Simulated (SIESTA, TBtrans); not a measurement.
# Transport through 1 layer of MgO(001) between ordered CoFe, Fe at both faces (100) leads (relaxed at zero bias, lead layers held)

Which level of theory is enough for the transmission of 1 layer of MgO(001) between ordered CoFe, Fe at both faces (100) leads (relaxed at zero bias, lead layers held)? The current runs along the third cell vector; the first and last atoms are layers of the leads.

Method: PBE, numerical atomic orbitals (DZP), PseudoDojo norm-conserving files converted to PSML; other levels are named step by step, in the first sound run; inputs show where later runs differ, in SIESTA 5.4.2 and TBtrans 5.4.2.

**1. The starting structure**

The cell holds 19 atoms: 8 Co, 9 Fe, 1 O and 1 Mg. Its edges and angles: a = 2.857 Å, b = 2.857 Å, c = 27.156 Å, α = 90.0°, β = 90.0°, γ = 90.0°. Regions: left electrode layer, 6 atoms (3 Co and 3 Fe); scattering region, 7 atoms (2 Co, 3 Fe, 1 O and 1 Mg); right electrode layer, 6 atoms (3 Co and 3 Fe). The structure's axis is c.

**2. Relaxing the channel**

Contact distances set the coupling to the leads, so they are relaxed before any transport step; the lead layers are held so that they stay copies of the electrode cell.

Input file RELAX.fdf:

```
SystemLabel RELAX
NumberOfAtoms 19
NumberOfSpecies 4
%block ChemicalSpeciesLabel
  1 27 Co
  2 26 Fe
  3 8 O
  4 12 Mg
%endblock ChemicalSpeciesLabel
LatticeConstant 1.0 Ang
%block LatticeVectors
  2.857000 0.000000 0.000000
  0.000000 2.857000 0.000000
  0.000000 0.000000 27.156000
%endblock LatticeVectors
AtomicCoordinatesFormat Ang
%block AtomicCoordinatesAndAtomicSpecies
  0.000000 0.000000 0.714250 1
  1.428500 1.428500 2.142750 2
  0.000000 0.000000 3.571250 1
  1.428500 1.428500 4.999750 2
  0.000000 0.000000 6.428250 1
  1.428500 1.428500 7.856750 2
  0.000000 0.000000 9.285250 1
  1.428500 1.428500 10.713750 2
  1.428500 1.428500 12.863750 3
  0.000000 0.000000 12.863750 4
  1.428500 1.428500 15.013750 2
  0.000000 0.000000 16.442250 1
  1.428500 1.428500 17.870750 2
  0.000000 0.000000 19.299250 1
  1.428500 1.428500 20.727750 2
  0.000000 0.000000 22.156250 1
  1.428500 1.428500 23.584750 2
  0.000000 0.000000 25.013250 1
  1.428500 1.428500 26.441750 2
%endblock AtomicCoordinatesAndAtomicSpecies
%block DM.InitSpin
  1 1.80
  2 2.60
  3 1.80
  4 2.60
  5 1.80
  6 2.60
  7 1.80
  8 2.60
  11 2.60
  12 1.80
  13 2.60
  14 1.80
  15 2.60
  16 1.80
  17 2.60
  18 1.80
  19 2.60
%endblock DM.InitSpin
XC.Functional GGA
XC.Authors PBE
PAO.BasisSize DZP
PAO.EnergyShift 0.01 Ry
PAO.SplitNorm 0.15
Mesh.Cutoff 200 Ry
ElectronicTemperature 1200 K
Spin polarized
MaxSCFIterations 100
SCF.MustConverge false
SCF.DM.Tolerance 0.001
SCF.H.Tolerance 0.01 eV
SCF.Mixer.Method Pulay
SCF.Mixer.Weight 0.1
SCF.Mixer.History 8
WriteMullikenPop 1
%block kgrid.MonkhorstPack
  4 0 0 0.0
  0 4 0 0.0
  0 0 1 0.0
%endblock kgrid.MonkhorstPack
Diag.ParallelOverK true
MD.TypeOfRun Broyden
MD.Steps 14
MD.MaxForceTol 0.1 eV/Ang
MD.MaxDispl 0.15 Ang
Geometry.Must.Converge false
WriteForces true
WriteMDXmol true
%block Geometry.Constraints
  atom [1 -- 6]
  atom [14 -- 19]
%endblock Geometry.Constraints
```

The run is started by

```sh
$ OMP_NUM_THREADS=1 mpirun -n 4 siesta RELAX.fdf > relax.out
```

Output:

```text
[set-up: chosen lines alone; mixer, timer, moment and ruler lines and repeats of a warning are left out throughout]
                           *  WELCOME TO SIESTA  *
reinit: Reading from file RELAX.fdf
reinit: System Label: RELAX
Semicore shell(s) with  8 electrons included in the valence for Co
Semicore shell(s) with  8 electrons included in the valence for Fe
Semicore shell(s) with  8 electrons included in the valence for Mg
%block PAO.Basis                 # Define Basis set
# WARNING: This information might be incomplete!
Co                    5                    # Species label, number of l-shells
 n=3   0   1                         # n, l, Nzeta
   2.290
   1.000
 n=4   0   2                         # n, l, Nzeta
   6.393      4.640
   1.000      1.000
 n=3   1   1                         # n, l, Nzeta
   2.537
   1.000
 n=4   1   1                         # n, l, Nzeta
   6.393
   1.000
 n=3   2   2                         # n, l, Nzeta
   3.921      2.439
   1.000      1.000
Fe                    5                    # Species label, number of l-shells
 n=3   0   1                         # n, l, Nzeta
   2.379
   1.000
 n=4   0   2                         # n, l, Nzeta
   6.575      4.796
   1.000      1.000
 n=3   1   1                         # n, l, Nzeta
   2.635
   1.000
 n=4   1   1                         # n, l, Nzeta
   6.575
   1.000
 n=3   2   2                         # n, l, Nzeta
   4.098      2.575
   1.000      1.000
O                     2                    # Species label, number of l-shells
 n=2   0   2                         # n, l, Nzeta
   3.532      2.299
   1.000      1.000
 n=2   1   2 P   1                   # n, l, Nzeta, Polarization, NzetaPol
   4.300      2.782
   1.000      1.000
Mg                    4                    # Species label, number of l-shells
 n=2   0   1                         # n, l, Nzeta
   2.332
   1.000
 n=3   0   2                         # n, l, Nzeta
   7.124      5.248
   1.000      1.000
 n=2   1   1                         # n, l, Nzeta
   2.593
   1.000
 n=3   1   1                         # n, l, Nzeta
   7.124
   1.000
%endblock PAO.Basis
siesta: System type = bulk
initatomlists: Number of atoms, orbitals, and projectors:     19   345   327
redata: Spin configuration                          = collinear
redata: Mesh Cutoff                                 =   200.0000 Ry
redata: Max. number of SCF Iter                     =      100
Total number of electrons:   296.000000
siesta: k-grid: Number of k-points = 11
  [ 1 -- 6 ]
  [ 14 -- 19 ]
                        Begin Broyden opt. move =      0
Attempting to read DM from file... Failed...
InitMesh: MESH = 30 x 30 x 240 = 216000
InitMesh: Mesh cutoff (required, used) =   200.000   215.870 Ry
[...]
iscf     Eharris(eV)        E_KS(eV)     FreeEng(eV)     dDmax    Ef(eV) dHmax(eV)
   scf:    1   -65743.417200   -65964.872912   -65965.438181  0.722632 -1.765710 59.031964
   scf:    2    -6595.790677   -46661.944078   -46662.477280  1.024481 -2.493523**********
   scf:    3   -64921.950870   -65919.936454   -65920.664647  0.991193 -2.546773 69.931562
   scf:    4   -65891.129596   -65995.942818   -65996.481346  0.370169 -2.630820 48.332932
   scf:    5   -66042.692077   -66030.907177   -66031.349173  0.115619 -3.089821 31.757276
   scf:    6   -65937.095875   -66011.832558   -66012.318487  0.150553 -3.345605 53.452907
   scf:    7   -66048.240829   -66054.879065   -66055.353412  0.152528 -3.653930 11.605426
   scf:    8   -66054.890905   -66056.405837   -66056.907416  0.052435 -3.856886 15.070660
   scf:    9   -66053.597760   -66056.082669   -66056.583661  0.055795 -3.878373 16.407437
   scf:   10   -66057.403946   -66057.263266   -66057.765501  0.035472 -3.911327 13.047664
   scf:   11   -66058.363064   -66058.791445   -66059.243972  0.040778 -3.841256  2.559734
   scf:   12   -66057.405788   -66058.601836   -66059.055064  0.037196 -3.883815  5.090591
[... 102 or more further cycles, with the geometry moves between them ...]
   scf:    1   -66058.811845   -66059.199438   -66059.585588  0.027333 -3.878409  4.074629
   scf:    2   -17144.500739   -49771.592870   -49772.183234  0.796976 -3.940912**********
   scf:    3   -66125.016104   -66059.072510   -66059.465830  0.796375 -3.870484  4.734555
   scf:    4   -66059.068641   -66059.286291   -66059.676245  0.011717 -3.873623  2.443424
   scf:    5   -66059.343110   -66059.369858   -66059.758622  0.013980 -3.874760  1.347266
   scf:    6   -66059.375825   -66059.374046   -66059.762399  0.002013 -3.875077  1.041164
   scf:    7   -66059.381107   -66059.377864   -66059.766284  0.000850 -3.874988  0.969171
   scf:    8   -66059.385602   -66059.381922   -66059.770376  0.000304 -3.874910  0.797181
   scf:    9   -66059.392818   -66059.388351   -66059.776926  0.000557 -3.874692  0.439618
   scf:   10   -66059.391779   -66059.390615   -66059.779262  0.000419 -3.874548  0.157929
   scf:   11   -66059.390808   -66059.390909   -66059.779603  0.000282 -3.874484  0.016073
   scf:   12   -66059.390938   -66059.390925   -66059.779607  0.000055 -3.874533  0.006138
SCF Convergence by DM+H criterion
max |DM_out - DM_in|         :     0.0000546557
max |H_out - H_in|      (eV) :     0.0061378583
SCF cycle converged after 12 iterations
[...]
siesta: E_KS(eV) =           -66059.3909
[...]
Max    0.077143    constrained
[...]
outcoor: Relaxed atomic coordinates (Ang):
[...]
siesta: Final energy (eV):
siesta:  Band Struct. =  -10830.140080
siesta:       Kinetic =   30125.110229
siesta:       Hartree =   23044.927204
siesta:         Edftu =       0.000000
siesta:       Eso     =       0.000000
siesta:    Ext. field =       0.000000
siesta:         Exch. =  -10259.451873
siesta:         Corr. =    -534.109275
siesta:     Bulk bias =       0.000000
siesta:   Exch.-corr. =  -10793.561148
siesta:  Ion-electron =  -77681.495001
siesta:       Ion-ion =  -30754.372210
siesta:       Ekinion =       0.000000
siesta: D3 dispersion =       0.000000
siesta:         Total =  -66059.390925
siesta:         Fermi =      -3.874533
siesta: Atomic forces (eV/Ang):
siesta:      1   -0.000000   -0.000000    0.023330
siesta:      2    0.000000   -0.000000   -0.008087
siesta:      3   -0.000000    0.000000   -0.009776
siesta:      4    0.000000   -0.000000    0.007624
siesta:      5   -0.000000    0.000000    0.014246
siesta:      6   -0.000000    0.000000   -0.184786
siesta:      7   -0.000001    0.000001   -0.001196
siesta:      8    0.000001    0.000001    0.019552
siesta:      9   -0.000000   -0.000000   -0.031872
siesta:     10   -0.000000    0.000001   -0.015156
siesta:     11    0.000000   -0.000000    0.060338
siesta:     12   -0.000001    0.000000    0.071594
siesta:     13    0.000001    0.000000    0.077143
siesta:     14   -0.000000   -0.000000    0.015933
siesta:     15    0.000000    0.000000   -0.004870
siesta:     16   -0.000000    0.000000    0.009607
siesta:     17   -0.000000   -0.000000    0.006183
siesta:     18    0.000000    0.000000   -0.026617
siesta:     19    0.000000    0.000000   -0.005355
siesta: ----------------------------------------
siesta:    Tot   -0.000000    0.000002    0.017836
[...]
WARNING: BASIS_ENTHALPY and BASIS_HARRIS_ENTHALPY files are deprecated. They will be removed in future releases.
[...]
Mulliken Atomic Populations:
Atom #   charge [q] valence [e]      Sz [e]  Species
     1    -0.011223   17.011223    1.776401  Co
     2     0.010540   15.989460    2.976922  Fe
     3    -0.011089   17.011089    1.781600  Co
     4     0.010655   15.989345    2.982433  Fe
     5    -0.011663   17.011663    1.781451  Co
     6     0.016657   15.983343    2.967491  Fe
     7    -0.060476   17.060476    1.782657  Co
     8     0.089886   15.910114    3.038908  Fe
     9    -0.816474    6.816474    0.052052  O
    10     0.742155    9.257845   -0.103699  Mg
    11     0.075107   15.924893    3.014527  Fe
    12    -0.050108   17.050108    1.785023  Co
    13     0.017609   15.982391    2.970262  Fe
    14    -0.012824   17.012824    1.783247  Co
    15     0.010780   15.989220    2.982266  Fe
    16    -0.011257   17.011257    1.781935  Co
    17     0.011698   15.988302    2.976923  Fe
    18    -0.011572   17.011572    1.776359  Co
    19     0.011600   15.988400    2.974686  Fe
-------------------------------------------
 Total    -0.000000               41.081444
[...]
Job completed
Job completed
```

Wall time 4.3 min (4 MPI ranks of Arm Neoverse V1, shared host); peak memory 1.1 GiB.

Step by step:

| step | energy less that of the first step (eV) |
| --- | --- |
| 1 | 0.0000 |
| 2 | -0.0211 |
| 3 | -0.0548 |
| 4 | -0.0570 |
| 5 | -0.0597 |

The atoms that moved most (Å):

| atom | dx | dy | dz | length |
| --- | --- | --- | --- | --- |
| Fe11 | 0.000 | 0.000 | 0.082 | 0.082 |
| Fe8 | 0.000 | 0.000 | -0.073 | 0.073 |
| Mg10 | 0.000 | 0.000 | 0.030 | 0.030 |
| Co12 | 0.000 | 0.000 | -0.008 | 0.008 |
| Fe13 | 0.000 | 0.000 | 0.008 | 0.008 |
| O9 | 0.000 | 0.000 | -0.007 | 0.007 |

Final coordinates:

```cif
data_structure
_symmetry_space_group_name_H-M 'P 1'
_symmetry_Int_Tables_number 1
_cell_length_a 2.8570
_cell_length_b 2.8570
_cell_length_c 27.1560
_cell_angle_alpha 90.000
_cell_angle_beta 90.000
_cell_angle_gamma 90.000
_cell_volume 221.66
loop_
_atom_site_label
_atom_site_type_symbol
_atom_site_fract_x
_atom_site_fract_y
_atom_site_fract_z
_atom_site_occupancy
Co1 Co 0.00000 0.00000 0.02630 1
Fe2 Fe 0.50000 0.50000 0.07891 1
Co3 Co 0.00000 0.00000 0.13151 1
Fe4 Fe 0.50000 0.50000 0.18411 1
Co5 Co 0.00000 0.00000 0.23672 1
Fe6 Fe 0.50000 0.50000 0.28932 1
Co7 Co 0.00000 0.00000 0.34210 1
Fe8 Fe 0.50000 0.50000 0.39184 1
O9 O 0.50000 0.50000 0.47343 1
Mg10 Mg 0.00000 0.00000 0.47479 1
Fe11 Fe 0.50000 0.50000 0.55587 1
Co12 Co 0.00000 0.00000 0.60516 1
Fe13 Fe 0.50000 0.50000 0.65836 1
Co14 Co 0.00000 0.00000 0.71068 1
Fe15 Fe 0.50000 0.50000 0.76328 1
Co16 Co 0.00000 0.00000 0.81589 1
Fe17 Fe 0.50000 0.50000 0.86849 1
Co18 Co 0.00000 0.00000 0.92109 1
Fe19 Fe 0.50000 0.50000 0.97370 1
```

Numbers from this step:

```
free energy                            : -66059.7796 eV
Fermi energy                           : -3.875 eV
orbitals                               : 345
largest force component on a free atom : 0.07714 eV/Å
geometry steps                         : 6
```

Mulliken moment by atom:

| atom | Mulliken moment (μB) |
| --- | --- |
| Co1 | 1.78 |
| Fe2 | 2.98 |
| Co3 | 1.78 |
| Fe4 | 2.98 |
| Co5 | 1.78 |
| Fe6 | 2.97 |
| Co7 | 1.78 |
| Fe8 | 3.04 |
| O9 | 0.05 |
| Mg10 | -0.10 |
| Fe11 | 3.02 |
| Co12 | 1.78 |
| Fe13 | 2.97 |
| Co14 | 1.78 |
| Fe15 | 2.98 |
| Co16 | 1.78 |
| Fe17 | 2.98 |
| Co18 | 1.78 |
| Fe19 | 2.98 |

The path lists 5 of the run's 6 geometries; the energy of the last one is missing from the table. From the first geometry to the last the energy changes by -0.0602 eV.

[end of part 1 of 4]

[Logs are printed without paths, hosts, clocks, repeated set-up lines and the standing remarks that a program may print on its own settings, such as how far it seeks lower states.]

[Hosts, paths, dates, database ids (printed as entryN), source tags and the programs' standing remarks are cut or masked in the printed files.]

[The hand estimate by Mott's formula is printed only where it lies within 25 % of the full integral.]
